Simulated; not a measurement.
System: MnCl2 monolayer.

The cell holds 6 atoms: 2 Mn and 4 Cl. Cell: a = 3.686 Å, b = 7.372 Å, c = 17.912 Å, α = 90.0°, β = 90.0°, γ = 120.0°. It derives from MnCl2. one layer cut from the bulk crystal, unrelaxed, 15 A of vacuum. Vacuum lies along c.

```xyz
6
Lattice="3.6860 0.0000 0.0000 -3.6860 6.3843 0.0000 0.0000 0.0000 17.9117" Properties=species:S:1:pos:R:3
Mn    0.0000    0.0000    8.9558
Mn   -1.8430    3.1922    8.9558
Cl    1.8430    1.0641   10.4117
Cl    0.0000    4.2562   10.4117
Cl    0.0000    2.1281    7.5000
Cl   -1.8430    5.3203    7.5000
```

Method: PBE with U = 4 eV on Mn d; plane-wave spin-polarised DFT, collinear, PAW, self-consistent single point; PAW set soft_1. Run with cutoff 420 eV, 8×4×1 k-mesh, Fermi-Dirac occupations, smearing width 0.05 eV, search for lower states off, initial order antiferro q=(0,1/2,0) +-, supercell matrix ([1, 0, 0], [0, 2, 0], [0, 0, 1]), start orbitals matrices of the lowest run so far, PAW set soft 1, starting moments 4.5 -4.5 0 0 0 0 μB. Functional: PBE with U = 4 eV on Mn d. The program's own search for lower states was off in the run that this rests on.

Give the site moment at this level of theory.

Opposed moments of equal size cancel, so the cell has no net moment. Symmetry leaves 2 kinds of site among the 6 atoms, and equivalent atoms carry values of equal size. Of the site moment by atom, the largest in size is 4.52 μB, on Mn1.

Site moment by atom:

```tsv
atom	site moment (μB)
Mn1	4.52
Mn2	-4.52
Cl3	0.02
Cl4	-0.02
Cl5	-0.02
Cl6	0.02
```

Cost of the run (SCF, PBE+U, spin-polarised, MnCl2, 6 atoms, k-mesh 8×4×1, cutoff 420 eV): 4.6 s of wall time on 4 threads of Arm Neoverse V1, shared host.

[Logs and program files are shortened in this print: banners, set-up blocks, solver, clock and traceback lines can be left out without a mark of their own.]

[Logs are printed without paths, hosts, clocks, repeated set-up lines and the standing remarks that a program may print on its own settings, such as how far it seeks lower states.]

[Hosts, paths, dates, database ids (printed as entryN), source tags and the programs' standing remarks are cut or masked in the printed files.]

[Where a cell is said to come from a database of computed structures, the database is the Materials Project.]
